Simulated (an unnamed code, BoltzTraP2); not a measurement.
# HfO2 (invented, started as CdI2): band edges, effective masses and transport, part 2 of 4

Wanted: the gap, valleys, effective masses and constant-relaxation-time transport of HfO2 (invented, started as CdI2).

unnamed code; DFT PBEsol, scalar-relativistic, plane waves, PAW.

So far, gap on the ground-state mesh (eV): step 2 (a first look on a coarse mesh) 3.11; step 3 (relaxing cell and atoms) 4.77; step 4 (relaxing cell and atoms, k-mesh 9×9×6, smearing width 0.02 eV) 4.78. The relaxed cell has a = 3.219, c = 5.174 Å (conventional setting).

## (5) Tight relaxation

The runs that follow take small differences, which need a base closer to rest than an ordinary relaxation gives.

input.yaml reads:

```yaml
crystal:
  lattice:
    - [3.2190296245, -3.114e-07, 0.0]
    - [-1.6095145426, 2.7877615861, 0.0]
    - [0.0, 0.0, 5.1737169436]
  atoms:
    - { symbol: Hf, position: [0.0, 0.0, 0.0] }
    - { symbol: O, position: [0.3333333333, 0.6666666667, 0.1865179519] }
    - { symbol: O, position: [0.6666666667, 0.3333333333, 0.8134820481] }
kpoints:
  mp_grid: { grid: [9, 9, 6] }
hamiltonian:
  xc: pbesol
scf:
  occupations: { method: fixed }
output:
  forces: true
  stress: true
  eigenvalues: true
relax:
  adjacent_minimum: "off"
  f_tol: 0.001
  max_steps: 60
  cell: { stress_tol: 0.01 }
```

Started as:

```console
$ dft run input.yaml --threads 2 --pin off --max-ram 5120MiB --backend cpu --events-out ev --progress --plain --runs-dir out
```

Numbers of over 12 decimals in the logs are rounded to 6 here.

The program printed:

```text
[...]
Crystal: 3 atoms, lattice volume = 46.428 Å³
Basis set: ecut = 420 eV, 941 PW (Γ), exchange–correlation on 48×48×72 points (8 copies of the dense FFT grid, shifted against one another)
Bands: 23, of which v1, the nominal top of the filled ones, is band 19 counted from 1 (18 counted from 0)
Symmetry: 12 space group operations
[...]
k-points: 62 of 486
[...]
--- Relaxed structure (9 steps of the walk, 9 accepted, 4 SCFs on fresh bases) ---
[...]
cell:  # Å, volume = 46.8681 Å³
    - [3.219092, -3.113885505878273e-7, 0]
    - [-1.609546, 2.787816, 0]
    - [0, 0, 5.222521]
  atoms:
    - { symbol: Hf, position: [0, 0, 0] }
    - { symbol: O, position: [0.333333, 0.666667, 0.184783] }
    - { symbol: O, position: [0.666667, 0.333333, 0.815217] }
[key lines of the parts left out:]
SCF converged after 7 iterations
Free energy (F): -16724.462882 eV
Fermi energy:    7.930611 eV
P = ⅓ Tr σ = 0.0069 GPa (0.069 kbar)
```

Elapsed: 26 s, on 2 threads of Arm Neoverse V1, shared host; peak memory 0.37 GiB; 50 s of CPU time.

Relaxation path:

```
step  energy less that of the first step (eV)  largest force component (eV/Å)  pressure (GPa)  volume (Å³)
   1                                   0.0000                          0.0003            0.03        46.43
   2                                   0.0002                          0.0009            0.00        46.47
   3                                   0.0004                          0.0015           -0.01        46.54
   4                                   0.0005                          0.0000            0.00        46.55
  5*                                  -0.0001                          0.0000            0.02        46.55
   6                                   0.0003                          0.0002            0.01        46.64
   7                                   0.0004                          0.0000            0.00        46.68
  8*                                  -0.0001                          0.0000            0.01        46.68
   9                                   0.0003                          0.0001            0.00        46.77
  10                                   0.0003                          0.0000            0.00        46.79
 11*                                  -0.0002                          0.0001            0.00        46.79
  12                                   0.0001                          0.0001            0.00        46.87
 13*                                  -0.0002                          0.0001            0.01        46.87
```

Relaxation steps marked * repeat the geometry before them on a plane-wave basis chosen anew for their cell, so energy and pressure can jump there.

The run keeps the 12 symmetry operations that it works with, so distortions that break them were not tested.

```
conventional cell, symmetrised  before  after  change
                         a (Å)   3.219  3.219  +0.0 %
                         b (Å)   3.219  3.219  +0.0 %
                         c (Å)   5.174  5.223  +0.9 %
              volume (Å³/atom)   15.48  15.62  +0.9 %
```

Final coordinates:

```cif
data_structure
_symmetry_space_group_name_H-M 'P 1'
_symmetry_Int_Tables_number 1
_cell_length_a 3.2191
_cell_length_b 3.2191
_cell_length_c 5.2225
_cell_angle_alpha 90.000
_cell_angle_beta 90.000
_cell_angle_gamma 120.000
_cell_volume 46.87
loop_
_atom_site_label
_atom_site_type_symbol
_atom_site_fract_x
_atom_site_fract_y
_atom_site_fract_z
_atom_site_occupancy
Hf1 Hf 0.00000 0.00000 0.00000 1
O2 O 0.33333 0.66667 0.18478 1
O3 O 0.66667 0.33333 0.81522 1
```

Numbers from this step:

- free energy: -16724.4629 eV
- pressure: 0.006944 GPa
- energy per atom: -5574.8210 eV
- volume per atom: 15.62 Å³
- gap on the ground-state mesh: 4.785 eV
- direct gap on the ground-state mesh: 5.030 eV

The cell grew by 0.9 % in volume. From the first step to the last the energy fell by 0.000 eV, across changes of basis, and the largest move was 0.009 Å (O3 and 1 other atom alike).

## (6) Band mesh and path

A mesh of 18×18×10 points at fixed density shows where the extrema lie and feeds the interpolation.

input.yaml reads:

```yaml
crystal:
  lattice:
    - [3.2190921715, -3.114e-07, 0.0]
    - [-1.6095458161, 2.7878157533, 0.0]
    - [0.0, 0.0, 5.2225208516]
  atoms:
    - { symbol: Hf, position: [0.0, 0.0, 0.0] }
    - { symbol: O, position: [0.3333333333, 0.6666666667, 0.184783476] }
    - { symbol: O, position: [0.6666666667, 0.3333333333, 0.815216524] }
kpoints:
  mp_grid: { grid: [9, 9, 6] }
  band_path:
    path:
      - [[0.0, 0.0, 0.0], [0.5, 0.0, 0.0], [0.33333333, 0.33333333, 0.0], [0.0, 0.0, 0.0], [0.0, 0.0, 0.5], [0.5, 0.0, 0.5], [0.33333333, 0.33333333, 0.5], [0.0, 0.0, 0.5]]
      - [[0.5, 0.0, 0.5], [0.5, 0.0, 0.0]]
      - [[0.33333333, 0.33333333, 0.5], [0.33333333, 0.33333333, 0.0]]
    npoints: 8
hamiltonian:
  xc: pbesol
scf:
  occupations: { method: gaussian, width: 0.01 }
  n_extra_bands: 9
output:
  eigenvalues: true
  boltztrap: { nscf_kmesh: [18, 18, 10] }
checkpoint:
  read: start.run
  write: ck
  compress: false
  write_wavefunctions: false
  write_every: 100000
```

The program printed:

```text
Warning: checkpoint.read: basis.xc_grid differs: saved 2, current 1 (points along each axis for each point of the dense box; where the key is left out runs that use forces, runs that use the stress, dielectric runs by a finite field, finite-displacement phonons, runs of phonons.displacement_patterns under a GGA or a meta-GGA, phonons by method: dfpt, dielectric runs by the response, runs on support functions, runs on [...]
[...]
Crystal: 3 atoms, lattice volume = 46.868 Å³
Basis set: ecut = 420 eV, 941 PW (Γ)
Bands: 28, of which v1, the nominal top of the filled ones, is band 19 counted from 1 (18 counted from 0)
Symmetry: 12 space group operations
[...]
k-points: 62 of 486
[...]
SCF iter   2: F=-16724.462989 eV  HF=-16724.462989 eV  |F-HF|=4.52e-9  |Δ(HF+E_count)|=   3.62e-8  Δρ=1.02e-6  dr2=8.34e-10  ethr=2.16e-12  ⟨swp⟩=6.4  Hψ=7185  notcnv=0
SCF 1 converged in 2 iterations: F = -16724.462989 eV  dr2 = 8.34e-10
[...]
NSCF: frozen V_eff on 75 k-points
[...]
SCF converged after 2 iterations
Free energy (F): -16724.462989 eV
[...]
Internal energy: -16724.462989 eV  (E = F + TS)
E sigma→0 (E₀):  -16724.462989 eV
Fermi energy:    10.323369 eV
[...]
--- Band table (eV; the first three rows and the last of 62) ---
  k-point 0: bands = [... 15 lower, 4.3615, 7.6035, 7.7216, 7.7216, 13.0870, 13.0870, 13.1967, 15.7452, ... 5 higher]
  k-point 1: bands = [... 15 lower, 4.4479, 7.4495, 7.7175, 7.7175, 13.0809, 13.0809, 13.3799, 15.7780, ... 5 higher]
  k-point 2: bands = [... 15 lower, 4.6456, 7.1268, 7.7092, 7.7092, 13.0688, 13.0688, 13.7819, 15.8780, ... 5 higher]
  k-point 61: bands = [... 15 lower, 4.9840, 6.8168, 6.8168, 7.1989, 13.2047, 14.4277, 14.4277, 18.3083, ... 5 higher]
```

The job ended after 8.3 s (2 threads; peak memory 0.43 GiB; 16 s of CPU time).

Numbers from this step:

```yaml
free_energy: -16724.4630 eV
```

Electronic bands along the path, in eV, zero at the Fermi level of the run; v1 is the highest filled band, c1 the lowest empty one:

```
    point     v4     v3     v2     v1    c1    c2    c3    c4
        Γ  -5.96  -2.72  -2.60  -2.60  2.76  2.76  2.87  5.42
  halfway  -5.24  -4.26  -3.23  -2.42  2.59  3.91  3.94  5.74
        M  -4.16  -3.85  -3.38  -2.97  2.37  3.62  4.85  7.72
  halfway  -4.24  -3.87  -3.63  -2.95  2.56  3.66  4.44  7.74
        K  -5.32  -3.61  -3.61  -3.01  2.48  4.02  4.02  7.76
  halfway  -5.29  -4.13  -3.65  -2.37  3.17  3.21  4.30  6.03
        Γ  -5.96  -2.72  -2.60  -2.60  2.76  2.76  2.87  5.42
  halfway  -5.78  -3.03  -2.61  -2.61  2.75  2.75  3.25  5.50
        A  -5.56  -3.37  -2.62  -2.62  2.74  2.74  3.69  5.66
  halfway  -5.25  -3.92  -3.23  -2.58  2.63  3.90  4.14  5.39
        L  -4.33  -3.73  -3.34  -2.69  2.51  3.82  4.84  7.46
  halfway  -4.22  -3.96  -3.51  -2.81  2.82  3.80  4.51  7.72
        H  -5.34  -3.51  -3.51  -3.12  2.88  4.10  4.10  7.99
  halfway  -5.20  -3.77  -3.69  -2.45  3.12  3.40  4.39  5.62
        A  -5.56  -3.37  -2.62  -2.62  2.74  2.74  3.69  5.66
jump to L  -4.33  -3.73  -3.34  -2.69  2.51  3.82  4.84  7.46
  halfway  -4.26  -3.78  -3.35  -2.82  2.44  3.71  4.85  7.52
        M  -4.16  -3.85  -3.38  -2.97  2.37  3.62  4.85  7.72
jump to H  -5.34  -3.51  -3.51  -3.12  2.88  4.10  4.10  7.99
  halfway  -5.36  -3.56  -3.56  -3.06  2.67  4.06  4.06  7.86
        K  -5.32  -3.61  -3.61  -3.01  2.48  4.02  4.02  7.76
```

The electronic bands as a text plot (rows in eV, shown from -6.0 to 6.5 only):

```
    6.2 |    +            +             +         +     +
    5.7 |  ++              +     +++   +           ++  ++
    5.2 |++                 +++++   +++              ++
    4.7 |     +++++                     +++++     +      ++++
    4.2 |   ++     +++++++++        +++++    +++++ ++++      ++++
    3.6 | ++ ++++++++ ++++  +    +++ ++  +++++  ++ ++  ++++++
    3.1 |++             +++++++++   +        ++++++++++
    2.6 |+++++++++++++++    +++++++++++++++++         +++++++++++
    2.1 |
    1.6 |
    1.1 |
    0.5 |
    0.0 |
   -0.5 |
   -1.0 |
   -1.5 |
   -2.1 |
   -2.6 |******        **********************    **********
   -3.1 | **** ********    ***  ******** **  ****     ** ********
   -3.6 |  *  ************* *        * ***************  *********
   -4.1 |   *******     ****          *   ***            ****
   -4.7 |     *    **  *                **   **  *
   -5.2 |   **       ** ***         ****       ** *****      ****
   -5.7 |***               *********                   **
         Γ      M    K        Γ   A       L    H       A|L M|H  K
```

On this path the gap is indirect, 4.74 eV, with the valence top between K and Γ and the conduction bottom at M. The least direct gap is 5.01 eV.

## (7) Locating the extrema

An extremum need not lie on a mesh point. Small steps around each candidate give slope and curvature, and a Newton step moves towards the true extremum.

input.yaml, the sections that differ from step 6:

```yaml
kpoints:
  mp_grid: { grid: [9, 9, 6] }
output:
  eigenvalues: true
  eigenstates:
    kpoints:
      - [0.111111111, 0.166666667, 0.0]
      - [0.141930444, 0.151257003, 0.0]
      - [0.111111108, 0.193356993, 0.0]
      - [0.111111111, 0.166666667, 0.05]
      - [0.132903668, 0.1746433, 0.0]
      - [0.132903672, 0.136897478, 0.0]
      - [0.13290367, 0.155770389, 0.035355339]
      - [0.13290367, 0.155770389, -0.035355339]
      - [0.111111109, 0.185539578, 0.035355339]
      - [0.111111109, 0.185539578, -0.035355339]
      - [0.080291778, 0.182076331, 0.0]
      - [0.111111114, 0.13997634, 0.0]
      - [0.111111111, 0.166666667, -0.05]
      - [0.089318554, 0.158690033, 0.0]
      - [0.08931855, 0.196435855, 0.0]
      - [0.089318552, 0.177562944, -0.035355339]
      - [0.089318552, 0.177562944, 0.035355339]
      - [0.111111113, 0.147793756, -0.035355339]
      - [0.111111113, 0.147793756, 0.035355339]
# crystal, hamiltonian, scf, checkpoint: as in step 6
```

The program printed:

```text
[...]
Crystal: 3 atoms, lattice volume = 46.868 Å³
Basis set: ecut = 420 eV, 941 PW (Γ)
Bands: 28, of which v1, the nominal top of the filled ones, is band 19 counted from 1 (18 counted from 0)
Symmetry: 12 space group operations
[...]
k-points: 62 of 486
[...]
SCF iter   2: F=-16724.462989 eV  HF=-16724.462989 eV  |F-HF|=4.52e-9  |Δ(HF+E_count)|=   3.62e-8  Δρ=1.02e-6  dr2=8.34e-10  ethr=2.16e-12  ⟨swp⟩=6.4  Hψ=7185  notcnv=0
SCF 1 converged in 2 iterations: F = -16724.462989 eV  dr2 = 8.34e-10
[...]
SCF converged after 2 iterations
Free energy (F): -16724.462989 eV
[...]
Internal energy: -16724.462989 eV  (E = F + TS)
E sigma→0 (E₀):  -16724.462989 eV
Fermi energy:    10.323369 eV
[...]
--- Band table (eV; the first three rows and the last of 62) ---
  k-point 0: bands = [... 15 lower, 4.3615, 7.6035, 7.7216, 7.7216, 13.0870, 13.0870, 13.1967, 15.7452, ... 5 higher]
  k-point 1: bands = [... 15 lower, 4.4479, 7.4495, 7.7175, 7.7175, 13.0809, 13.0809, 13.3799, 15.7780, ... 5 higher]
  k-point 2: bands = [... 15 lower, 4.6456, 7.1268, 7.7092, 7.7092, 13.0688, 13.0688, 13.7819, 15.8780, ... 5 higher]
  k-point 61: bands = [... 15 lower, 4.9840, 6.8168, 6.8168, 7.1989, 13.2047, 14.4277, 14.4277, 18.3083, ... 5 higher]
```

Run time: 2.1 s. Hardware: 2 threads; peak memory 0.34 GiB; 3.9 s of CPU time.

## (8) Locating the extrema

input.yaml, the sections that differ from step 7:

```yaml
output:
  eigenvalues: true
  eigenstates:
    kpoints:
      - [0.151761984, 0.142870478, 0.004096457]
      - [0.162035095, 0.137733923, 0.004096457]
      - [0.151761983, 0.151767253, 0.004096457]
      - [0.151761984, 0.142870478, 0.020763124]
      - [0.159026169, 0.145529356, 0.004096457]
      - [0.159026171, 0.132947415, 0.004096457]
      - [0.15902617, 0.139238385, 0.015881571]
      - [0.15902617, 0.139238385, -0.007688656]
      - [0.151761983, 0.149161448, 0.015881571]
      - [0.151761983, 0.149161448, -0.007688656]
      - [0.141488873, 0.148007032, 0.004096457]
      - [0.151761985, 0.133973702, 0.004096457]
      - [0.151761984, 0.142870478, -0.012570209]
      - [0.144497798, 0.1402116, 0.004096457]
      - [0.144497796, 0.152793541, 0.004096457]
      - [0.144497797, 0.14650257, -0.007688656]
      - [0.144497797, 0.14650257, 0.015881571]
      - [0.151761984, 0.136579507, -0.007688656]
      - [0.151761984, 0.136579507, 0.015881571]
# crystal, kpoints, hamiltonian, scf, checkpoint: as in step 7
```

The program printed:

```text
[...]
Crystal: 3 atoms, lattice volume = 46.868 Å³
Basis set: ecut = 420 eV, 941 PW (Γ)
Bands: 28, of which v1, the nominal top of the filled ones, is band 19 counted from 1 (18 counted from 0)
Symmetry: 12 space group operations
[...]
k-points: 62 of 486
[...]
--- Band table (eV; the first three rows and the last of 62) ---
  k-point 0: bands = [... 15 lower, 4.3615, 7.6035, 7.7216, 7.7216, 13.0870, 13.0870, 13.1967, 15.7452, ... 5 higher]
  k-point 1: bands = [... 15 lower, 4.4479, 7.4495, 7.7175, 7.7175, 13.0809, 13.0809, 13.3799, 15.7780, ... 5 higher]
  k-point 2: bands = [... 15 lower, 4.6456, 7.1268, 7.7092, 7.7092, 13.0688, 13.0688, 13.7819, 15.8780, ... 5 higher]
  k-point 61: bands = [... 15 lower, 4.9840, 6.8168, 6.8168, 7.1989, 13.2047, 14.4277, 14.4277, 18.3083, ... 5 higher]
[key lines of the parts left out:]
SCF converged after 2 iterations
Free energy (F): -16724.462989 eV
Fermi energy:    10.323369 eV
```

Elapsed: 2.1 s, on 2 threads; peak memory 0.35 GiB.

## (9) Effective masses

The curvature is taken from levels at small steps around each extremum, in 13 directions and at two step lengths.

input.yaml, the sections that differ from step 8:

```yaml
output:
  eigenvalues: true
  eigenstates:
    kpoints:
      - [0.0, -0.5, 0.0]
      - [0.004098675, -0.502049337, 0.0]
      - [0.0, -0.496450443, 0.0]
      - [0.0, -0.5, 0.00664952]
      - [0.002898201, -0.498939184, 0.0]
      - [0.002898201, -0.503959016, 0.0]
      - [0.002898201, -0.5014491, 0.004701921]
      - [0.002898201, -0.5014491, -0.004701921]
      [... 151 more points cut here ...]
# crystal, kpoints, hamiltonian, scf, checkpoint: as in step 8
```

The program printed:

```text
[...]
Crystal: 3 atoms, lattice volume = 46.868 Å³
Basis set: ecut = 420 eV, 941 PW (Γ)
Bands: 28, of which v1, the nominal top of the filled ones, is band 19 counted from 1 (18 counted from 0)
Symmetry: 12 space group operations
[...]
k-points: 62 of 486
[...]
SCF iter   2: F=-16724.462989 eV  HF=-16724.462989 eV  |F-HF|=4.52e-9  |Δ(HF+E_count)|=   3.62e-8  Δρ=1.02e-6  dr2=8.34e-10  ethr=2.16e-12  ⟨swp⟩=6.4  Hψ=7185  notcnv=0
SCF 1 converged in 2 iterations: F = -16724.462989 eV  dr2 = 8.34e-10
[...]
SCF converged after 2 iterations
Free energy (F): -16724.462989 eV
[...]
Internal energy: -16724.462989 eV  (E = F + TS)
E sigma→0 (E₀):  -16724.462989 eV
Fermi energy:    10.323369 eV
[...]
--- Band table (eV; the first three rows and the last of 62) ---
  k-point 0: bands = [... 15 lower, 4.3615, 7.6035, 7.7216, 7.7216, 13.0870, 13.0870, 13.1967, 15.7452, ... 5 higher]
  k-point 1: bands = [... 15 lower, 4.4479, 7.4495, 7.7175, 7.7175, 13.0809, 13.0809, 13.3799, 15.7780, ... 5 higher]
  k-point 2: bands = [... 15 lower, 4.6456, 7.1268, 7.7092, 7.7092, 13.0688, 13.0688, 13.7819, 15.8780, ... 5 higher]
  k-point 61: bands = [... 15 lower, 4.9840, 6.8168, 6.8168, 7.1989, 13.2047, 14.4277, 14.4277, 18.3083, ... 5 higher]
```

It took 4.7 s on 2 threads; peak memory 0.35 GiB.

This step gave:

- gap: 4.725 eV
- least direct gap at the extrema: 5.335 eV

Principal masses from central differences at 0.008 and 0.03 1/Å; none where several bands meet, where no mass tensor could be fitted or where the gap at the point is too small for a parabola. Band extrema:

```
      band     point      k1      k2       k3  valleys in the zone  degeneracy  E - E_VBM (eV)  direct gap there (eV)  m1 (m_e)  m2 (m_e)  m3 (m_e)  DOS mass of one valley (m_e)  conductivity mass (m_e)  non-parabolicity (1/eV)
conduction         M       0    -0.5        0                    3           1           4.725                  5.335     0.998      2.12      6.46                          2.39                     1.84                        -
conduction         K  0.3333  0.3333        0                    2           1           4.839                  5.491      1.44      1.44      1.59                          1.49                     1.48                        -
   valence  Γ-K 0.44  0.1464  0.1465  1.00e-4                    6           1               0                  5.414      1.34      2.28       4.6                          2.41                     2.14                        -
```

Cartesian directions of the cell. Directional masses, by row:

```
      band     point  branch from the edge  offset from the edge (eV)  m along 100 (m_e)  m along 010 (m_e)  m along 001 (m_e)  m along 110 (m_e)  m along 101 (m_e)  m along 011 (m_e)  m along 111 (m_e)
conduction         M                     1                          0                  1                2.5               4.46               1.42               1.63               5.59               2.18
conduction         K                     1                          0               1.44               1.44               1.59               1.44               1.51               1.51               1.48
   valence  Γ-K 0.44                     1                          0               2.02               1.51               4.21               1.39               2.28               2.37               1.72
```

Band alignment, in eV, zero at the valence-band maximum:

```
                  energy (eV)
    conduction M         4.72
    conduction K         4.84
valence Γ-K 0.44         0.00
```

The refined gap is 4.725 eV, 61 meV under the value on the ground-state mesh, which misses an extremum. Spin–orbit coupling is left out, and with these heavy atoms it can move the edges and change the masses.

[end of part 2 of 4]

[Launcher and loader lines and one remark on files are left out of these logs.]

[Logs are printed without paths, hosts, clocks, repeated set-up lines and the standing remarks that a program may print on its own settings, such as how far it seeks lower states.]

[Hosts, paths, dates, database ids (printed as entryN), source tags and the programs' standing remarks are cut or masked in the printed files.]
